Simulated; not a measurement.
# Simulated STM of Pt(100)-(3x1)-Na surface alloy, part 2 of 3

Aim: Tersoff-Hamann images and vacuum spectra of Pt(100)-(3x1)-Na surface alloy.

Plane-wave DFT, PBE-D3(BJ), built-in PAW (the session's first sound run).

So far, work function, upper face (eV): step 2 (relaxing the slab) 4.03.

## 3. Images and spectra

This step: plane-wave DFT, PBE-D3(BJ), built-in PAW; Tersoff-Hamann images.

In the Tersoff-Hamann model the current follows the density of the states between the Fermi level and the bias, at the tip's place. That density is a faint tail, so the mesh is dense, empty bands are added and converged tightly, and narrow windows give the spectrum.

Contents of input.yaml:

```yaml
crystal:
  lattice:
    - [8.3155757468, 0.0, 0.0]
    - [0.0, 2.7718585823, 0.0]
    - [0.0, 0.0, 23.66]
  atoms:
    - { symbol: Pt, position: [0.1666666667, 0.5, 0.3592561285] }
    - { symbol: Pt, position: [0.5000000017, 0.5, 0.3592561285] }
    - { symbol: Pt, position: [0.8333333317, 0.5, 0.3592561285] }
    - { symbol: Pt, position: [1.7e-09, 0.0, 0.4420963652] }
    - { symbol: Pt, position: [0.3333333317, 0.0, 0.4420963652] }
    - { symbol: Pt, position: [0.6666666667, 0.0, 0.4420963652] }
    - { symbol: Pt, position: [0.1666666667, 0.5, 0.5221257337] }
    - { symbol: Pt, position: [0.5078976745, 0.5, 0.5285279917] }
    - { symbol: Pt, position: [0.8254356588, 0.5, 0.5285279917] }
    - { symbol: Pt, position: [0.005257828, 0.0, 0.6042665732] }
    - { symbol: Pt, position: [0.3280755054, 0.0, 0.6042665732] }
    - { symbol: Na, position: [0.6666666667, 0.0, 0.6296318301] }
kpoints:
  mp_grid: { grid: [8, 22, 1] }
hamiltonian:
  xc: pbe
  dispersion: d3bj
scf:
  occupations: { method: fermi_dirac, width: 0.05 }
  convergence: { dr2_threshold: 1.0e-09 }
  n_extra_bands: 25
efield:
  axis: 3
  dipole_correction: true
  ramp_position: 0.97
  ramp_width: 0.06
output:
  band_densities:
    - { e_range: [-0.1, 0] }
    - { e_range: [-0.5, 0] }
    - { e_range: [-1.0, 0] }
    - { e_range: [0, 0.1] }
    - { e_range: [0, 0.5] }
    - { e_range: [0, 1.0] }
    - { e_range: [-2.0, -1.8] }
    - { e_range: [-1.8, -1.6] }
    - { e_range: [-1.6, -1.4] }
    - { e_range: [-1.4, -1.2] }
    - { e_range: [-1.2, -1.0] }
    - { e_range: [-1.0, -0.8] }
    - { e_range: [-0.8, -0.6] }
    - { e_range: [-0.6, -0.4] }
    - { e_range: [-0.4, -0.2] }
    - { e_range: [-0.2, 0.0] }
    - { e_range: [0.0, 0.2] }
    - { e_range: [0.2, 0.4] }
    - { e_range: [0.4, 0.6] }
    - { e_range: [0.6, 0.8] }
    - { e_range: [0.8, 1.0] }
    - { e_range: [1.0, 1.2] }
    - { e_range: [1.2, 1.4] }
    - { e_range: [1.4, 1.6] }
    - { e_range: [1.6, 1.8] }
    - { e_range: [1.8, 2.0] }
  band_residual_tolerance: 0.0001
  dos: { projected: true, e_range: [-5, 4] }
  write_potential: true
  write_density: true
  volumetric_format: npy
```

Launch:

```bash
$ dft run input.yaml --threads 4 --pin off --max-ram 6144MiB --backend cpu --events-out ev --progress --plain --runs-dir out
```

Numbers of over 12 decimals in the logs are rounded to 6 here.

The program printed:

```text
[...]
Crystal: 12 atoms, lattice volume = 545.354 Å³
Basis set: ecut = 420 eV, 10685 PW (Γ)
Bands: 129, of which v1, the nominal top of the filled ones, is band 104 counted from 1 (103 counted from 0)
Symmetry: 4 space group operations
[...]
k-points: 60 of 176
[...]
SCF iter   1: F=—  HF=-139242.003495 eV  |F-HF|=—  |Δ(HF+E_count)|=         —  Δρ=1.04e-2  dr2=5.92e0  ethr=1.77e-3  p=0.147 e·Å  D=4.87e-2 V/Å  ΔV_dip=-1.15 eV  dr2_dipole=1.79e0  V_vac-E_F(+/−)=4.01/5.16 eV  ⟨swp⟩=7.8  Hψ=32155  notcnv=0  defer=621
[...]
SCF iter  15: F=-139241.881323 eV  HF=-139241.881323 eV  |F-HF|=6.69e-10  |Δ(HF+E_count)|=   3.17e-9  Δρ=1.80e-7  dr2=5.51e-10  ethr=1.00e-12  p=0.211 e·Å  D=7.00e-2 V/Å  ΔV_dip=-1.66 eV  dr2_dipole=4.29e-11  V_vac-E_F(+/−)=4.02/5.68 eV  ⟨swp⟩=21.6  Hψ=34354  notcnv=0
SCF 1 converged in 15 iterations: F = -139241.881323 eV  dr2 = 5.51e-10
[...]
SCF converged after 15 iterations
Free energy (F): -139241.881323 eV
[...]
Internal energy: -139241.716681 eV  (E = F + TS)
E sigma→0 (E₀):  -139241.799002 eV
Entropy (-TS):   -0.164641 eV (-13.720 meV/atom)
Fermi energy:    4.036249 eV
Dipole field:    D = 0.070037 V/Å  (p = 0.211079 e·Å, saw-weighted, corrected)
Work function:   Φ+ = 4.0199 eV   Φ− = 5.6770 eV
[...]
--- Band table (eV; the first three rows and the last of 60) ---
  k-point 0: bands = [... 100 lower, 3.5794, 3.6662, 3.7162, 3.9705, 4.0580, 4.0583, 4.1066, 4.1719, ... 21 higher]
  k-point 1: bands = [... 100 lower, 3.4884, 3.6039, 3.7341, 3.8436, 3.9952, 4.0169, 4.1151, 4.1445, ... 21 higher]
  k-point 2: bands = [... 100 lower, 3.5090, 3.5100, 3.6838, 3.7269, 3.9050, 3.9470, 3.9869, 4.0514, ... 21 higher]
  k-point 59: bands = [... 100 lower, 4.5901, 4.6445, 5.1312, 6.0707, 6.2816, 6.3380, 6.4800, 6.6222, ... 21 higher]
--- Band densities, each state counted as filled ---
  window                                       electrons  max residual (eV)  cut levels
  e_range: [-0.1, 0]                            2.090909             4.4e-6           0
  e_range: [-0.5, 0]                            9.250000             4.4e-6           0
  e_range: [-1, 0]                             19.125000             4.4e-6           0
  e_range: [0, 0.1]                             1.977273             1.5e-5           0
  e_range: [0, 0.5]                             6.750000             5.0e-5           0
  e_range: [0, 1]                               8.943182             5.0e-5           0
  e_range: [-2, -1.8]                           3.931818             2.0e-6           0
  e_range: [-1.8, -1.6]                         3.397727             2.0e-6           0
  e_range: [-1.6, -1.4]                         3.522727             2.5e-6           0
  e_range: [-1.4, -1.2]                         3.659091             2.4e-6           0
  e_range: [-1.2, -1]                           4.215909             2.4e-6           0
  e_range: [-1, -0.8]                           3.659091             2.4e-6           0
  e_range: [-0.8, -0.6]                         4.397727             2.5e-6           0
  e_range: [-0.6, -0.4]                         3.602273             2.5e-6           0
  e_range: [-0.4, -0.2]                         3.568182             2.6e-6           0
  e_range: [-0.2, 0]                            3.897727             4.4e-6           0
  e_range: [0, 0.2]                             3.897727             3.4e-5           0
  e_range: [0.2, 0.4]                           2.215909             5.0e-5           0
  e_range: [0.4, 0.6]                           1.193182             4.7e-5           0
  e_range: [0.6, 0.8]                           0.954545             3.1e-5           0
  e_range: [0.8, 1]                             0.681818             3.5e-5           0
  e_range: [1, 1.2]                             0.761364             4.6e-5           0
  e_range: [1.2, 1.4]                           0.818182             3.2e-5           0
  e_range: [1.4, 1.6]                           0.659091             3.3e-5           0
  e_range: [1.6, 1.8]                           0.840909             3.3e-5           0
  e_range: [1.8, 2]                             0.704545             3.4e-5           0
```

The job ended after 3.8 min (4 threads of Arm Neoverse V1, shared host; peak memory 4.5 GiB).

The column dr2 measures how far the density is from self-consistency, as an energy; F and HF (Harris–Foulkes) agree once it is small.

Numbers from this step:

* energy at zero smearing: -139241.7990 eV
* work function, upper face: 4.020 eV
* work function, lower face: 5.677 eV
* dipole along the normal: 0.2111 e·Å
* decay constant at -0.1 V: 1.056 Å⁻¹
* decay constant at -0.5 V: 1.086 Å⁻¹
* decay constant at -1 V: 1.122 Å⁻¹
* decay constant at +0.1 V: 1.088 Å⁻¹
* decay constant at +0.5 V: 1.017 Å⁻¹
* decay constant at +1 V: 0.9502 Å⁻¹
* step between the vacuum levels: -1.657 eV

Tip height over the top atom over a1 and a2. Constant current at the density 2.624e-04 e/Å^3, sample bias +0.5 V.

Ten even steps from '_' (2.23 Å) to '@' (2.61 Å):
```
%%**++--::::::--++**%%@@@@@@@@@@@@%%%%######%%%%@@@@@@@@@@@@
##**++--::::::--++**##%%@@@@@@@@@@%%%%######%%%%@@@@@@@@@@%%
##**++--::::::--++**##%%@@@@@@@@@@%%%%######%%%%@@@@@@@@@@%%
##**==--::..::--==**##%%@@@@@@@@%%%%%%######%%%%%%@@@@@@@@%%
##++==::......::==++##%%%%@@@@@@%%%%##########%%%%@@@@@@%%%%
**++==::..__..::==++**##%%%%@@%%%%%%##########%%%%%%@@%%%%##
**++--::..__..::--++**##%%%%%%%%%%%%##########%%%%%%%%%%%%##
**++--..______..--++**##%%%%%%%%%%##############%%%%%%%%%%##
**==--..______..--==**####%%%%%%%%##############%%%%%%%%####
**==--..______..--==**####%%%%%%%%##############%%%%%%%%####
**==--..______..--==**####%%%%%%%%##############%%%%%%%%####
**++--..______..--++**##%%%%%%%%%%##############%%%%%%%%%%##
**++--::..__..::--++**##%%%%%%%%%%%%##########%%%%%%%%%%%%##
**++==::..__..::==++**##%%%%@@%%%%%%##########%%%%%%@@%%%%##
##++==::......::==++##%%%%@@@@@@%%%%##########%%%%@@@@@@%%%%
##**==--::..::--==**##%%@@@@@@@@%%%%%%######%%%%%%@@@@@@@@%%
##**++--::::::--++**##%%@@@@@@@@@@%%%%######%%%%@@@@@@@@@@%%
##**++--::::::--++**##%%@@@@@@@@@@%%%%######%%%%@@@@@@@@@@%%
%%**++--::::::--++**%%@@@@@@@@@@@@%%%%######%%%%@@@@@@@@@@@@
%%**++--::::::--++**%%@@@@@@@@@@@@%%%%######%%%%@@@@@@@@@@@@
```
Columns: a1 from 0 to 0.967; rows upwards: a2 from 0 to 0.95.

Tip height over the top atom over a1 and a2. Constant current at the density 4.461e-05 e/Å^3, sample bias +1 V.

Values in Å, 12 rows by 16 columns, each cell a mean:
```
3.86 3.76 3.71 3.71 3.78 3.87 3.97 4.05 4.12 4.16 4.18 4.18 4.15 4.11 4.04 3.96
3.86 3.76 3.70 3.71 3.77 3.87 3.97 4.05 4.12 4.16 4.18 4.18 4.15 4.11 4.04 3.96
3.85 3.76 3.70 3.71 3.77 3.87 3.96 4.05 4.12 4.16 4.18 4.18 4.15 4.11 4.04 3.95
3.85 3.75 3.70 3.70 3.77 3.86 3.96 4.05 4.11 4.16 4.18 4.18 4.15 4.11 4.04 3.95
3.85 3.75 3.69 3.70 3.76 3.86 3.96 4.04 4.11 4.16 4.18 4.18 4.15 4.11 4.04 3.95
3.84 3.75 3.69 3.70 3.76 3.86 3.96 4.04 4.11 4.16 4.18 4.18 4.15 4.10 4.04 3.95
3.85 3.75 3.69 3.70 3.76 3.86 3.96 4.04 4.11 4.16 4.18 4.18 4.15 4.10 4.04 3.95
3.85 3.75 3.69 3.70 3.77 3.86 3.96 4.05 4.11 4.16 4.18 4.18 4.15 4.11 4.04 3.95
3.85 3.76 3.70 3.70 3.77 3.87 3.96 4.05 4.12 4.16 4.18 4.18 4.15 4.11 4.04 3.95
3.85 3.76 3.70 3.71 3.77 3.87 3.97 4.05 4.12 4.16 4.18 4.18 4.15 4.11 4.04 3.96
3.86 3.76 3.71 3.71 3.78 3.87 3.97 4.05 4.12 4.16 4.18 4.18 4.15 4.11 4.04 3.96
3.86 3.77 3.71 3.71 3.78 3.87 3.97 4.05 4.12 4.16 4.18 4.18 4.16 4.11 4.04 3.96
```
Columns: a1 from 0 to 0.967; rows upwards: a2 from 0 to 0.95.

Tip height over the top atom over a1 and a2. Constant current at the density 6.502e-05 e/Å^3, sample bias -0.1 V.

Ten even steps from '0' (2.05 Å) to '9' (2.64 Å):
```
764322234678899999999999999988
764322234678899999999999999988
754321234577899999999999999987
654321234567899999999999999987
654211124567889999999999999887
653210123567889999999999999887
653210123567788999999999998877
643100013467788999999999998877
543100013456788999999999998876
543100013456788999999999998876
543100013456788999999999998876
643100013467788999999999998877
653210123567788999999999998877
653210123567889999999999999887
654211124567889999999999999887
654321234567899999999999999987
754321234577899999999999999987
764322234678899999999999999988
764322234678899999999999999988
764322234678899999999999999988
```
Columns: a1 from 0 to 0.967; rows upwards: a2 from 0 to 0.95.

Tip height over the top atom over a1 and a2. Constant current at the density 4.641e-04 e/Å^3, sample bias -1 V.

Ten even steps from '0' (2.29 Å) to '9' (2.61 Å):
```
986543456899999876555556789999
986543456899999876555556789999
876533356789998876554556788999
876432346788998876544456788998
765422245678888766544456678888
765321235678888765544455678888
754211124577887765444445677887
654210124567777665444445667777
653200023567777665444445667777
653100013567777665443445667777
653200023567777665444445667777
654210124567777665444445667777
754211124577887765444445677887
765321235678888765544455678888
765422245678888766544456678888
876432346788998876544456788998
876533356789998876554556788999
986543456899999876555556789999
986543456899999876555556789999
987544457899999876655566789999
```
Columns: a1 from 0 to 0.967; rows upwards: a2 from 0 to 0.95.

Density over a1 and a2. Constant height 4 Å over the top atom, sample bias -1 V.

Ten even steps from '_' (1.18 × 1e-5 e/Å³) to '@' (1.97 × 1e-5 e/Å³):
```
++==::....__....::==++##%%@@@@@@@@@@@@@@@@@@@@@@@@@@@@@@%%##
++==::..______..::==++**%%%%@@@@@@@@@@@@@@@@@@@@@@@@@@%%%%**
++==::..______..::==++**##%%@@@@@@@@@@@@@@@@@@@@@@@@@@%%##**
++--::..______..::--++**##%%@@@@@@@@@@@@@@@@@@@@@@@@@@%%##**
++--::..______..::--++**##%%@@@@@@@@@@@@@@@@@@@@@@@@@@%%##**
++--::..______..::--++**##%%@@@@@@@@@@@@@@@@@@@@@@@@@@%%##**
==--::..______..::--==**##%%%%@@@@@@@@@@@@@@@@@@@@@@%%%%##**
==--::..______..::--==**##%%%%@@@@@@@@@@@@@@@@@@@@@@%%%%##**
==--::__________::--==**##%%%%@@@@@@@@@@@@@@@@@@@@@@%%%%##**
==--::__________::--==**##%%%%@@@@@@@@@@@@@@@@@@@@@@%%%%##**
==--::__________::--==**##%%%%@@@@@@@@@@@@@@@@@@@@@@%%%%##**
==--::..______..::--==**##%%%%@@@@@@@@@@@@@@@@@@@@@@%%%%##**
==--::..______..::--==**##%%%%@@@@@@@@@@@@@@@@@@@@@@%%%%##**
++--::..______..::--++**##%%@@@@@@@@@@@@@@@@@@@@@@@@@@%%##**
++--::..______..::--++**##%%@@@@@@@@@@@@@@@@@@@@@@@@@@%%##**
++--::..______..::--++**##%%@@@@@@@@@@@@@@@@@@@@@@@@@@%%##**
++==::..______..::==++**##%%@@@@@@@@@@@@@@@@@@@@@@@@@@%%##**
++==::..______..::==++**%%%%@@@@@@@@@@@@@@@@@@@@@@@@@@%%%%**
++==::....__....::==++##%%@@@@@@@@@@@@@@@@@@@@@@@@@@@@@@%%##
++==::....__....::==++##%%@@@@@@@@@@@@@@@@@@@@@@@@@@@@@@%%##
```
Columns: a1 from 0 to 0.967; rows upwards: a2 from 0 to 0.95.

Local density of states 4 A over the top atom against energy, zero at the Fermi level; values in e/(Å³ eV):

```tsv
energy (eV)	mean over the cell	over Na (atom 12)	over Pt (atom 10)
-1.90	2.3e-6	2.7e-6	1.9e-6
-1.70	3.7e-6	4.4e-6	3.4e-6
-1.50	1.3e-5	1.3e-5	1.3e-5
-1.30	1.1e-5	1.2e-5	1.1e-5
-1.10	1.2e-5	1.2e-5	1.2e-5
-0.90	1.3e-5	1.1e-5	1.4e-5
-0.70	1.3e-5	1.5e-5	1.3e-5
-0.50	1.9e-5	2.3e-5	1.7e-5
-0.30	1.6e-5	1.7e-5	1.6e-5
-0.10	2.4e-5	3.2e-5	2.1e-5
-0.05	3.1e-5	4.4e-5	2.4e-5
0.05	3.2e-5	2.9e-5	3.3e-5
0.10	2.4e-5	2.4e-5	2.4e-5
0.30	2.7e-5	3.5e-5	2.3e-5
0.50	4.7e-5	6.6e-5	3.8e-5
0.70	4.8e-5	8.0e-5	3.3e-5
0.90	7.7e-5	1.1e-4	6.0e-5
1.10	8.8e-5	1.4e-4	6.1e-5
1.30	1.1e-4	1.6e-4	8.5e-5
1.50	1.0e-4	1.9e-4	5.9e-5
1.70	1.7e-4	2.8e-4	1.2e-4
1.90	2.3e-4	4.5e-4	1.2e-4
```

States from 0 to 1 eV. The planar mean of the window's density by height over the top atom:

```tsv
height over the top atom (Å)	planar mean of the window's density (e/Å³)
1.50	0.00360
1.75	0.00244
2.00	0.00162
2.25	0.00107
2.50	7.0e-4
2.75	4.5e-4
3.00	2.9e-4
3.25	1.8e-4
3.50	1.1e-4
3.75	7.2e-5
4.00	4.5e-5
4.25	2.8e-5
4.50	1.7e-5
4.75	1.1e-5
5.00	6.5e-6
5.25	4.0e-6
5.50	2.4e-6
5.75	1.5e-6
6.00	9.1e-7
6.25	5.6e-7
6.50	3.4e-7
6.75	2.1e-7
7.00	1.3e-7
```

Projected DOS per atom over height of the atomic layer and energy from the Fermi level. Layers: Pt3 Pt3 Pt3 Pt2 Na from below.

Ten even steps from '_' (0.02 states/eV) to '@' (2.40 states/eV), each cell a mean:
```
__________
________..
________..
________..
________..
__..______
....__..__
........__
::::::::__
####**++__
********__
@@++++@@__
@@++++@@__
##==**##__
%%++++%%__
@@====##__
**====%%__
####**##__
++**##**__
++++##++__
==++****__
--======__
```
Columns: height of the atomic layer (Å) from 8.5 to 14.9 (not evenly spaced); rows upwards: energy from the Fermi level (eV) from -4.97 to 3.92.

Band density in the ca plane at fractional y = 0.000, with atoms of Pt and Na within 0.2 Å of it.

Values in units of 1e-2 Å⁻³, 12 rows by 16 columns, each cell a mean:
```
0.0 0.1 0.1 4.9 4.4 0.1 0.1 1.6 2.0 0.3 0.0 0.0 0.0 0.0 0.0 0.0
0.1 0.1 0.1 0.6 0.7 0.1 0.1 0.3 0.6 0.2 0.0 0.0 0.0 0.0 0.0 0.0
0.1 0.1 0.1 1.1 1.2 0.1 0.1 0.1 0.1 0.1 0.0 0.0 0.0 0.0 0.0 0.0
0.0 0.1 0.1 3.4 3.7 0.1 0.0 0.0 0.1 0.0 0.0 0.0 0.0 0.0 0.0 0.0
0.0 0.1 0.1 3.1 3.3 0.1 0.1 0.0 0.1 0.0 0.0 0.0 0.0 0.0 0.0 0.0
0.1 0.2 0.1 0.5 0.6 0.1 0.1 0.1 0.2 0.1 0.0 0.0 0.0 0.0 0.0 0.0
0.1 0.1 0.1 1.5 1.6 0.1 0.1 0.5 0.9 0.2 0.0 0.0 0.0 0.0 0.0 0.0
0.0 0.1 0.1 5.1 4.7 0.1 0.1 2.2 2.1 0.3 0.0 0.0 0.0 0.0 0.0 0.0
0.1 0.1 0.1 4.1 5.1 0.1 0.1 2.7 1.3 0.2 0.0 0.0 0.0 0.0 0.0 0.0
0.1 0.2 0.1 0.7 0.7 0.1 0.1 0.3 0.4 0.1 0.0 0.0 0.0 0.0 0.0 0.0
0.1 0.1 0.1 1.5 1.6 0.1 0.1 0.7 0.6 0.1 0.0 0.0 0.0 0.0 0.0 0.0
0.0 0.1 0.1 4.3 5.5 0.1 0.1 3.1 1.5 0.2 0.0 0.0 0.0 0.0 0.0 0.0
```
Columns run along c (16.0 Å, from fractional 0.28 to 0.96 of the cell), rows up along a (8.3 Å). Atoms in or near the plane, at fractional coordinates: Pt at (0.44, 0.00), Pt at (0.44, 0.33), Pt at (0.44, 0.67), Pt at (0.60, 0.01), Pt at (0.60, 0.33), Na at (0.63, 0.67).

Band density in the ca plane at fractional y = 0.000, with atoms of Pt and Na within 0.2 Å of it.

Values in Å⁻³, 12 rows by 16 columns, each cell a mean:
```
0.00 0.00 0.01 0.20 0.18 0.01 0.01 0.11 0.12 0.02 0.00 0.00 0.00 0.00 0.00 0.00
0.00 0.01 0.01 0.03 0.02 0.01 0.01 0.02 0.03 0.01 0.00 0.00 0.00 0.00 0.00 0.00
0.00 0.01 0.01 0.04 0.05 0.01 0.01 0.00 0.00 0.00 0.00 0.00 0.00 0.00 0.00 0.00
0.00 0.00 0.01 0.15 0.16 0.01 0.00 0.00 0.00 0.00 0.00 0.00 0.00 0.00 0.00 0.00
0.00 0.01 0.01 0.13 0.14 0.01 0.00 0.00 0.00 0.00 0.00 0.00 0.00 0.00 0.00 0.00
0.00 0.01 0.01 0.02 0.02 0.01 0.01 0.01 0.01 0.00 0.00 0.00 0.00 0.00 0.00 0.00
0.00 0.01 0.01 0.07 0.05 0.01 0.00 0.04 0.05 0.01 0.00 0.00 0.00 0.00 0.00 0.00
0.00 0.00 0.01 0.23 0.22 0.01 0.01 0.16 0.16 0.02 0.00 0.00 0.00 0.00 0.00 0.00
0.00 0.01 0.01 0.17 0.21 0.01 0.01 0.18 0.10 0.01 0.00 0.00 0.00 0.00 0.00 0.00
0.01 0.01 0.00 0.02 0.03 0.01 0.00 0.02 0.02 0.01 0.00 0.00 0.00 0.00 0.00 0.00
0.00 0.01 0.00 0.05 0.07 0.01 0.00 0.05 0.04 0.01 0.00 0.00 0.00 0.00 0.00 0.00
0.00 0.00 0.01 0.21 0.25 0.01 0.01 0.22 0.13 0.02 0.00 0.00 0.00 0.00 0.00 0.00
```
Columns run along c (16.0 Å, from fractional 0.28 to 0.96 of the cell), rows up along a (8.3 Å). Atoms in or near the plane, at fractional coordinates: Pt at (0.44, 0.00), Pt at (0.44, 0.33), Pt at (0.44, 0.67), Pt at (0.60, 0.01), Pt at (0.60, 0.33), Na at (0.63, 0.67).

(Part 2 of 3 ends here.)

[Logs are printed without paths, hosts, clocks, repeated set-up lines and the standing remarks that a program may print on its own settings, such as how far it seeks lower states.]

[Hosts, paths, dates, database ids (printed as entryN), source tags and the programs' standing remarks are cut or masked in the printed files.]
